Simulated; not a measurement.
## GaN (honeycomb bilayer): band edges against the vacuum level

How far do hybrids and GW move each band edge of GaN (honeycomb bilayer) on an absolute scale?

Calculated with an electronic-structure code; density functionals and G0W0, plane waves, PAW, Coulomb interaction cut off across the vacuum.

Report form: the programs' logs are mostly left out.

## 1. The starting structure

The cell holds 4 atoms: 2 Ga and 2 N. Cell: a = 3.204 Å, b = 3.204 Å, c = 31.100 Å, α = 90.0°, β = 90.0°, γ = 120.0°. Regions: layer 1 (GaN-hc), 2 atoms (1 Ga and 1 N); layer 2 (GaN-hc), 2 atoms (1 Ga and 1 N). Vacuum lies along c.

The structure was relaxed with PBE-D3(BJ). The runs that relaxed it are not among those shown. The Coulomb interaction is cut off across the vacuum.

## 2. PBE, 9×9×1 mesh

The cheap functional maps the bands first; the places of the edges decide which points the dearer methods must see.

This step: DFT, PBE, plane waves, PAW; PAW set soft_1.

input.yaml

```yaml
crystal:
  lattice:
    - [3.2040127423, 0.0, 0.0]
    - [-1.6020063712, 2.7747564289, 0.0]
    - [0.0, 0.0, 31.1]
  atoms:
    - { symbol: Ga, position: [0.3333333333, 0.6666666667, 0.4367666773] }
    - { symbol: "N", position: [0.6666666667, 0.3333333333, 0.4364445185] }
    - { symbol: Ga, position: [0.3333333333, 0.6666666667, 0.5632333227] }
    - { symbol: "N", position: [0.6666666667, 0.3333333333, 0.5635554815] }
  periodic: [true, true, false]
kpoints:
  mp_grid: { grid: [9, 9, 1] }
  band_path:
    path:
      - [0, 0, 0]
      - [0.5, 0, 0]
      - [0.3333333333333, 0.3333333333333, 0]
      - [0, 0, 0]
    npoints: 10
hamiltonian:
  xc: pbe
  pseudopotentials: { kind: paw, paw: { folder: soft_1 } }
scf:
  occupations: { method: fermi_dirac, width: 0.02 }
  n_extra_bands: 5
output:
  eigenvalues: true
  write_density: true
  write_potential: true
  elf: true
  volumetric_format: npy
```

The run is started by

```
> dft run input.yaml --threads 4 --pin off --max-ram 17510MiB --backend cpu --events-out ev --progress --plain --runs-dir out
```

Run time: 8.3 s. Hardware: 4 threads of Arm Neoverse N1, shared host; peak memory 0.52 GiB; 31 s of CPU time.

This step gave:

```yaml
filled_bands: 18
gap: 1.697 eV
valence_top_at: K
conduction_bottom_at: Γ
least_direct_gap: 2.124 eV
cell_height: 31.1 Å
thickness_between_outer_atoms: 3.953 Å
ionisation_potential_top_face: 5.178 eV
electron_affinity_top_face: 3.481 eV
```

The gap is indirect, with the least direct gap 0.43 eV higher.

Table of planar mean of the electrostatic potential energy by height above the sheet's middle:

```
height above the sheet's middle (Å)  planar mean of the electrostatic potential energy (eV)
                                 -6                                                 -5.7e-4
                                 -5                                                -0.00816
                                 -4                                                  -0.145
                                 -3                                                   -2.63
                                 -2                                                   -9.19
                                 -1                                                   -3.25
                                  0                                                  -0.372
                                  1                                                   -3.25
                                  2                                                   -9.19
                                  3                                                   -2.63
                                  4                                                  -0.145
                                  5                                                -0.00816
                                  6                                                 -5.7e-4
```

## 3. HSE06, 6×6×1 mesh

The screened hybrid is the usual rung above semilocal functionals: a quarter of exact exchange, cut off beyond a few ångström.

This step: DFT, HSE06, plane waves, PAW; PAW set soft_1.

input.yaml

```yaml
crystal:
  lattice:
    - [3.2040127423, 0.0, 0.0]
    - [-1.6020063712, 2.7747564289, 0.0]
    - [0.0, 0.0, 31.1]
  atoms:
    - { symbol: Ga, position: [0.3333333333, 0.6666666667, 0.4367666773] }
    - { symbol: "N", position: [0.6666666667, 0.3333333333, 0.4364445185] }
    - { symbol: Ga, position: [0.3333333333, 0.6666666667, 0.5632333227] }
    - { symbol: "N", position: [0.6666666667, 0.3333333333, 0.5635554815] }
  periodic: [true, true, false]
kpoints:
  mp_grid: { grid: [6, 6, 1] }
  band_path:
    path: [[0.0, 0.0, 0.0], [0.5, 0.0, 0.0], [0.3333333333, 0.3333333333, 0.0]]
    npoints: 1
hamiltonian:
  xc: hse06
  pseudopotentials: { kind: paw, paw: { folder: soft_1 } }
scf:
  occupations: { method: fixed }
  n_extra_bands: 5
output:
  eigenvalues: true
```

Elapsed: 75 s, on 4 threads; peak memory 3.2 GiB.

This step gave:

```
gap                             : 2.895 eV
valence top at                  : K
conduction bottom at            : Γ
least direct gap                : 3.298 eV
cell height                     : 31.1 Å
thickness between outer atoms   : 3.953 Å
ionisation potential (top face) : 5.869 eV
electron affinity (top face)    : 2.974 eV
exact-exchange fraction         : 0.25
```

The gap stands +1.20 eV against PBE.

## 4. G0W0@PBE, 182 bands, 6×6×1 mesh

Now the one-shot GW correction: screening in the RPA, then the self-energy of the levels asked for. This step takes PAW set soft_1 files.

This step: G0W0 on PBE, plane waves, PAW; PAW set soft_1.

input.yaml, as its differences from that of step 3:

```diff
@@ -13,7 +13,4 @@
   mp_grid: { grid: [6, 6, 1] }
-  band_path:
-    path: [[0.0, 0.0, 0.0], [0.5, 0.0, 0.0], [0.3333333333, 0.3333333333, 0.0]]
-    npoints: 1
 hamiltonian:
-  xc: hse06
+  xc: pbe
   pseudopotentials: { kind: paw, paw: { folder: soft_1 } }
@@ -21,4 +18,7 @@
   occupations: { method: fixed }
-  n_extra_bands: 5
-output:
-  eigenvalues: true
+gw:
+  n_empty_bands: 164
+  ecut_chi: 41
+  qp_bands: [v2, c2]
+  qp_kpoints: band_edges
+  screening: { model: contour_deformation }
```

Wall time 58 s (4 threads); peak memory 1.4 GiB; 3.5 min of CPU time.

Numbers from this step:

```
bands summed                                 : 182
plane waves in the screening matrix          : 171
G0W0 gap on the mesh                         : 3.047 eV
k of the valence top                         : 0.3333, 0.3333, 0
k of the conduction bottom                   : 0, 0, 0
starting gap on the mesh                     : 1.696 eV
least direct G0W0 gap on the computed points : 3.489 eV
```

The gap on the mesh goes from 1.70 eV to 3.05 eV, a correction of +1.35 eV. Between the two edge states, bare exchange in place of the xc potential would open the gap by 7.65 eV, and correlation takes back 6.30 eV.

## 5. G0W0@PBE, 425 bands, 6×6×1 mesh

Bands and screening cutoff are moved together, since each hides the error of the other.

input.yaml, as its differences from that of step 4:

```diff
@@ -18,5 +18,6 @@
   occupations: { method: fixed }
+  convergence: { dr2_threshold: 1.0e-10 }
 gw:
-  n_empty_bands: 164
-  ecut_chi: 41
+  n_empty_bands: 407
+  ecut_chi: 75.0
   qp_bands: [v2, c2]
```

Wall time 4.9 min (4 threads); peak memory 3.6 GiB; 19 min of CPU time.

Numbers from this step:

```
bands summed                                 : 425
plane waves in the screening matrix          : 391
G0W0 gap on the mesh                         : 3.196 eV
k of the valence top                         : 0.3333, 0.3333, 0
k of the conduction bottom                   : 0, 0, 0
starting gap on the mesh                     : 1.696 eV
least direct G0W0 gap on the computed points : 3.680 eV
```

Against the run with 6×6×1 mesh, 164 empty bands, screening to 41 eV, PAW set soft_1 files, the gap moves by +0.15 eV.

## 6. Edges on one scale

Energies in eV below the vacuum level of the top face. Times are wall times on 4 threads of Arm Neoverse N1, shared host, good to a factor of about two.

```
              level   mesh  ionisation potential  electron affinity  difference     time
                PBE  9×9×1                  5.18               3.48        1.70    8.3 s
              HSE06  6×6×1                  5.87               2.97        2.90     75 s
G0W0@PBE, 182 bands  6×6×1                  5.67               2.63        3.05     58 s
G0W0@PBE, 425 bands  6×6×1                  5.87               2.67        3.20  4.9 min
```

## 7. Summary of results

```json
{
 "PBE": "IP 5.18 eV, EA 3.48 eV",
 "HSE06": "IP 5.87 eV, EA 2.97 eV",
 "G0W0@PBE, 425 bands (short of the band limit)": "IP 5.87 eV, EA 2.67 eV",
 "estimated G0W0 limit": "IP 6.01 eV, EA 2.70 eV",
 "known limits": "not at the basis limit; coarse mesh for a sheet; no spin-orbit coupling"
}
```

**Reading.** From 182 to 425 bands the ionisation potential grows by +0.19 eV while the gap changes by +0.15 eV. A line in one over the bands estimates limits of 6.01 eV and 2.70 eV. Against PBE, G0W0 at that limit moves the valence edge by −0.83 eV and the conduction edge by +0.78 eV. Absolute G0W0 levels, the valence edge above all, usually converge more slowly with bands than the gap, and all values hold for this one mesh. The mesh in the plane is coarse for a sheet; gap and any exciton binding can still move on denser ones. The many-body steps are scalar-relativistic: spin-orbit coupling is not in them.

[Paths, hosts, dates, memory and timing lines, banners, echoed tables and standing remarks are left out of the program output.]

[Logs are printed without paths, hosts, clocks, repeated set-up lines and the standing remarks that a program may print on its own settings, such as how far it seeks lower states.]

[Runs of the session that timed out or met a known fault of the program may be left out.]

[Cells called generated may have been cut or substituted from an entry of the Crystallography Open Database or the Materials Project.]

[Hosts, paths, dates, database ids (printed as entryN), source tags and the programs' standing remarks are cut or masked in the printed files.]
